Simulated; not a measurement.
# CaTiO3 (model cell, started as cubic perovskite with Ti in the octahedra): following an unstable mode, part 2 of 2

Aim: this structure of CaTiO3 (model cell, started as cubic perovskite with Ti in the octahedra) is to be tested for unstable modes, and one is followed downhill.

DFT LDA, scalar-relativistic, plane waves, PAW; PAW set soft_1.

So far. Step 5 (Energy along the mode, all amplitudes (two of the runs …): The lowest of the steps tried is at 0.32 Å, 55.1 meV/atom below the parent; the bottom of the well need not coincide with a step. Step 7 (The new phase in its own primitive cell): The largest force component left is 0.011 meV/Å and the pressure is -0.004 GPa, within the tolerances set. The cell now holds 10.76 Å³/atom. The relaxed cell has a = 5.360, c = 12.971 Å (conventional setting).

## Step 8: Modes of the new phase, k-mesh 6×6×6

A relaxed structure may still be a saddle point, so its zone-centre modes are computed. The response to a homogeneous field gives the Born charges and the dielectric tensor.

input.yaml

```yaml
crystal:
  lattice:
    - [2.6798335888, 1.5472026439, 4.3236866418]
    - [-2.6798335888, 1.5472026439, 4.3236866418]
    - [0.0, -3.0944052877, 4.3236866418]
  atoms:
    - { symbol: Ca, position: [0.75, 0.75, 0.75] }
    - { symbol: Ca, position: [0.25, 0.25, 0.25] }
    - { symbol: Ti, position: [0.5, 0.5, 0.5] }
    - { symbol: Ti, position: [0.0, 0.0, 0.0] }
    - { symbol: O, position: [0.1773379178, 0.75, 0.3226620822] }
    - { symbol: O, position: [0.8226620822, 0.25, 0.6773379178] }
    - { symbol: O, position: [0.3226620822, 0.1773379178, 0.75] }
    - { symbol: O, position: [0.6773379178, 0.8226620822, 0.25] }
    - { symbol: O, position: [0.25, 0.6773379178, 0.8226620822] }
    - { symbol: O, position: [0.75, 0.3226620822, 0.1773379178] }
kpoints:
  mp_grid: { grid: [6, 6, 6] }
hamiltonian:
  xc: lda
  pseudopotentials: { kind: paw, paw: { folder: soft_1 }, xc_functional: pbe }
scf:
  occupations: { method: fixed }
output:
  eigenvalues: true
phonons:
  method: dfpt
  dielectric: true
  rigid_motions: translations
```

Started as:

```console
$ dft run input.yaml --threads 4 --pin off --max-ram 16384MiB --backend cpu --events-out ev --progress --plain --runs-dir out
```

Wall time 65 s (4 threads of AMD EPYC 9R45, shared host); peak memory 2.7 GiB; 4 min of CPU time.

Numbers from this step:

- sum-rule residual before enforcement: 1.27e-4 eV/Å²
- miss of the charge sum rule: 0.004940 e
- estimated error of the dielectric tensor: 0.02161
- estimated error of the Born charges: 0.04468 e
- point group: -3m
- highest optical mode at the zone centre (no LO-TO term): 845.8 cm⁻¹
- lowest optical zone-centre mode: -119.1 cm⁻¹
- mean high-frequency dielectric constant: 6.288
- largest Born charge (third of the trace): 7.048 e
- top of the zone-centre spectrum with the field: 845.8 cm⁻¹

Without the LO-TO term. Patterns of degenerate modes are one choice out of their space. Modes at Γ, with each element's share of the kinetic energy (negative means imaginary):

| mode | frequency (cm⁻¹) | symmetry | Ca % | Ti % | O % |
| --- | --- | --- | --- | --- | --- |
| 1 | -119.1 | A2u | 34 | 6 | 60 |
| 2 | -62.8 | Eg | 12 | 0 | 88 |
| 3 | -62.8 | Eg | 12 | 0 | 88 |
| 4 | 0.0 | acoustic | 29 | 35 | 35 |
| 5 | 0.0 | acoustic | 29 | 35 | 35 |
| 6 | 0.0 | acoustic | 29 | 35 | 35 |
| 7 | 111.3 | Eu | 3 | 29 | 69 |
| 8 | 111.3 | Eu | 3 | 29 | 69 |
| 9 | 117.3 | A2g | 96 | 0 | 4 |
| 10 | 172.7 | Eu | 26 | 37 | 37 |
| 11 | 172.7 | Eu | 26 | 37 | 37 |
| 12 | 193.1 | A2u | 36 | 59 | 5 |
| 13 | 255.8 | Eg | 88 | 0 | 12 |
| 14 | 255.8 | Eg | 88 | 0 | 12 |
| 15 | 295.8 | Eu | 42 | 3 | 55 |
| 16 | 295.8 | Eu | 42 | 3 | 55 |
| 17 | 310.6 | A1g | 0 | 0 | 100 |
| 18 | 361.7 | A1u | 0 | 7 | 93 |
| 19 | 414.7 | A2g | 4 | 0 | 96 |
| 20 | 433.7 | A1u | 0 | 93 | 7 |
| 21 | 445.4 | Eu | 0 | 95 | 5 |
| 22 | 445.4 | Eu | 0 | 95 | 5 |
| 23 | 470.8 | Eg | 0 | 0 | 100 |
| 24 | 470.8 | Eg | 0 | 0 | 100 |
| 25 | 515.0 | A2u | 1 | 0 | 99 |
| 26 | 541.1 | Eg | 0 | 0 | 100 |
| 27 | 541.1 | Eg | 0 | 0 | 100 |
| 28 | 568.4 | Eu | 0 | 0 | 100 |
| 29 | 568.4 | Eu | 0 | 0 | 100 |
| 30 | 845.8 | A2g | 0 | 0 | 100 |

Displacements in mode 1 (-119.1 cm⁻¹), the largest set to 1:
```
Ca1  0.00  0.00  0.83
Ca2  0.00  0.00  0.83
Ti3  0.00  0.00  0.31
Ti4  0.00  0.00  0.31
O5   0.13 -0.07 -1.00
O6   0.13 -0.07 -1.00
O7   0.00  0.14 -1.00
O8   0.00  0.14 -1.00
O9  -0.13 -0.07 -1.00
O10 -0.13 -0.07 -1.00
```

Displacements in mode 30 (845.8 cm⁻¹), the largest set to 1:
```
Ca1  0.00  0.00  0.00
Ca2  0.00  0.00  0.00
Ti3  0.00  0.00  0.00
Ti4  0.00  0.00  0.00
O5  -0.87  0.50 -0.75
O6   0.87 -0.50  0.75
O7   0.00 -1.00 -0.75
O8   0.00  1.00  0.75
O9  -0.87 -0.50  0.75
O10  0.87  0.50 -0.75
```

Optical modes at the zone centre, without and with the macroscopic field of the longitudinal modes; each column is sorted by frequency, so a row need not hold one and the same mode. Modes with and without the field, by row:

| rank among optical modes | no field (cm⁻¹) | q along (1, 0, 0) (cm⁻¹) | q along (0, 0, 1) (cm⁻¹) |
| --- | --- | --- | --- |
| 1 | -119.1 | -119.1 | -62.8 |
| 2 | -62.8 | -62.8 | -62.8 |
| 3 | -62.8 | -62.8 | 111.3 |
| 4 | 111.3 | 111.3 | 111.3 |
| 5 | 111.3 | 117.3 | 117.3 |
| 6 | 117.3 | 165 | 144.7 |
| 7 | 172.7 | 172.7 | 172.7 |
| 8 | 172.7 | 193.1 | 172.7 |
| 9 | 193.1 | 255.8 | 255.8 |
| 10 | 255.8 | 255.8 | 255.8 |
| 11 | 255.8 | 268 | 295.8 |
| 12 | 295.8 | 295.8 | 295.8 |
| 13 | 295.8 | 310.6 | 310.6 |
| 14 | 310.6 | 361.7 | 361.7 |
| 15 | 361.7 | 414.7 | 414.7 |
| 16 | 414.7 | 424.1 | 415.7 |
| 17 | 433.7 | 433.7 | 433.7 |
| 18 | 445.4 | 445.4 | 445.4 |
| 19 | 445.4 | 470.8 | 445.4 |
| 20 | 470.8 | 470.8 | 470.8 |
| 21 | 470.8 | 503.3 | 470.8 |
| 22 | 515 | 515 | 541.1 |
| 23 | 541.1 | 541.1 | 541.1 |
| 24 | 541.1 | 541.1 | 568.4 |
| 25 | 568.4 | 568.4 | 568.4 |
| 26 | 568.4 | 803.8 | 782.3 |
| 27 | 845.8 | 845.8 | 845.8 |

Born charge (rows field, columns displacement) (e), principal values of the symmetric part by kind of site:

| atom | atoms with these values | low | middle | high | mean |
| --- | --- | --- | --- | --- | --- |
| Ca1 | 2 | 2.37 | 2.52 | 2.52 | 2.47 |
| Ti3 | 2 | 6.90 | 7.12 | 7.12 | 7.05 |
| O5 | 6 | -5.51 | -2.14 | -1.88 | -3.17 |

In full for O5:

```
-3.75  0.93 -1.42
 0.93 -2.67  0.82
-1.55  0.89 -3.09
```

High-frequency dielectric tensor:

```
6.32 0.00 0.00
0.00 6.32 0.00
0.00 0.00 6.23
```

Transverse modes; imaginary modes are left out. Lines of the infrared spectrum (strongest = 100):

| position (cm⁻¹) | label | relative intensity |
| --- | --- | --- |
| 111 | Eu | 100 |
| 117 | A2g | 0.0 |
| 173 | Eu | 15 |
| 193 | A2u | 18 |
| 256 | Eg | 0.0 |
| 296 | Eu | 24 |
| 311 | A1g | 0.0 |
| 362 | A1u | 0.0 |
| 415 | A2g | 0.0 |
| 434 | A1u | 0.0 |
| 445 | Eu | 7.7 |
| 471 | Eg | 0.0 |
| 515 | A2u | 20 |
| 541 | Eg | 0.0 |
| 568 | Eu | 30 |
| 846 | A2g | 0.0 |

Before it was imposed, the acoustic sum rule was missed by 1.3e-4 eV/Å² and the charge sum rule by 0.0049 e. Small misses are needed for a sound result but don't prove that mesh and cutoff are converged. The lowest optical mode is imaginary, 119.1i cm⁻¹, so the energy falls along it.

## Step 9: Outcome

| Item | Value |
| --- | --- |
| unstable mode of the parent | q = (-0.5, -0.5, -0.5), 221i cm⁻¹ |
| depth at the lowest point sampled | 55.1 meV/atom |
| largest atomic shift at that point | 0.32 Å |
| space group reached (within 0.01 Å) | R-3c |
| energy gained over the parent (first relaxation, on the mesh of the frozen mode) | 64.2 meV/atom |
| volume per atom, phase reached | 10.8 Å³ |
| gap on the k-mesh, phase reached | 2.35 eV |
| lowest optical zone-centre mode, phase reached | -119 cm⁻¹ |
| highest optical mode at the zone centre (no LO-TO term), phase reached | 846 cm⁻¹ |

Along this mode the structure falls into R-3c, 64.2 meV/atom below the parent. At the parent's cell the well is 55.14 meV/atom deep on the steps tried, with its lowest point at a shift of 0.32 Å. Relaxing atoms and cell changes the gain by +9.09 meV/atom against the lowest step (energies at zero smearing). The new phase still has an imaginary mode at the zone centre of its cell, so it is a saddle point on the way to a lower structure. Of the 4 patterns followed to their end from this parent, this one ends 4.03 meV/atom above the lowest, Imma. Each path keeps the symmetry of its pattern, so a lower phase may lie along a pattern not tried. The PAW files were made for PBE and serve the other functionals too. The starting cell was built on a prototype and not taken from a measurement, so the phase need not exist.

[Logs are printed without paths, hosts, clocks, repeated set-up lines and the standing remarks that a program may print on its own settings, such as how far it seeks lower states.]

[Hosts, paths, dates, database ids (printed as entryN), source tags and the programs' standing remarks are cut or masked in the printed files.]
